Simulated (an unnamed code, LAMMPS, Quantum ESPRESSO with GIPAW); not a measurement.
# A simulated 11B 3Q-MAS spectrum of Al4B6Ca2Na4O19

The model is an aluminoborate glass of 35 atoms, Al4B6Ca2Na4O19, relaxed by DFT; shifts by GIPAW (PBE, against BF3·OEt2), field gradients by PAW. The triple-quantum MAS spectrum is simulated at 14.1 T (192.6 MHz, spin 3/2), sheared, with both axes in ppm so that δ_F1 = δ_iso − (10/17) δ_QIS and the centre of gravity δ_F2 = δ_iso + δ_QIS.

```tsv
ridge	atoms	δ_F1 (ppm)	δ_F2 (ppm)
1	1	23.28	16.32
2	1	22.77	15.79
3	1	19.60	12.98
4	1	3.43	3.11
5	1	2.79	1.47
6	1	0.67	0.57
```

Q: What are the isotropic shift and the quadrupolar product behind each ridge?

δ_iso = (17 δ_F1 + 10 δ_F2) / 27 and δ_QIS = (17/27)(δ_F2 − δ_F1) = −25000 (P_Q/ν0)² ppm, with P_Q = |C_Q| (1 + η²/3)^½.

```tsv
ridge	δ_iso (ppm)	P_Q (MHz)	surroundings in the model	mean bond (Å)	bridge angle (°)
1	20.7	2.55	B[3]	1.381	119
2	20.2	2.55	B[3]	1.388	135
3	17.1	2.49	B[3]	1.383	112
4	3.3	0.55	B[4]	1.509	121
5	2.3	1.11	B[4]	1.502	122
6	0.6	0.30	B[4]	1.504	130
```

The last columns come from the model and can't be read from the spectrum alone. By surroundings the 11B shifts are B[3]: 17.1 to 20.7; B[4]: 0.6 to 3.3 ppm. The shares of structural units belong to this one small cell, cooled at 20 K/ps, and are not those of a real glass; strain and the lack of motion tend to raise C_Q of tetrahedral and modifier sites. The cell's shape was held, which leaves principal stresses that differ by up to 5.6 GPa. The response used a single k-point, (¼, ¼, ¼). In tests on three oxide cells of about 25 atoms that left errors of 1 to 3.5 ppm on Si and Al, under 1 ppm on B, Li and H and 5 to 12 ppm on O (r.m.s., against a shifted 2×2×2 mesh); other nuclei were not tested. Spans missed by up to 10 ppm on Si and Al and by tens of ppm on O, so none are given for anions. The reference line of 11B has a scatter of 0.18 ppm.

Measured cost of this study's runs, whether or not they are used above (Na4Ca2Al4B6O19, 35 atoms), on shared hosts:

| program | run | level | k-mesh | cutoff | hardware | wall time |
| --- | --- | --- | --- | --- | --- | --- |
| unnamed code | cell relaxation | PBE | 1×1×1 | 420 eV | 4 threads of AMD EPYC 7R43 (Zen 3) | 59 s |
| unnamed code | SCF and fields at the nuclei | PBE | 2×2×2 | 420 eV | 2 threads of Intel Xeon at 2.30GHz | 17 s |

Each time is that of one step. Some steps read the files of earlier runs, which need not all be listed here.

[Logs are printed without paths, hosts, clocks, repeated set-up lines and the standing remarks that a program may print on its own settings, such as how far it seeks lower states.]

[Hosts, paths, dates, database ids (printed as entryN), source tags and the programs' standing remarks are cut or masked in the printed files.]

[Where a shifted k mesh is named, it is that of the shielding runs; field gradients and relaxations by the unnamed code can have run on the unshifted mesh.]

[This study's Quantum ESPRESSO runs used a patched development version (8.0dev).]
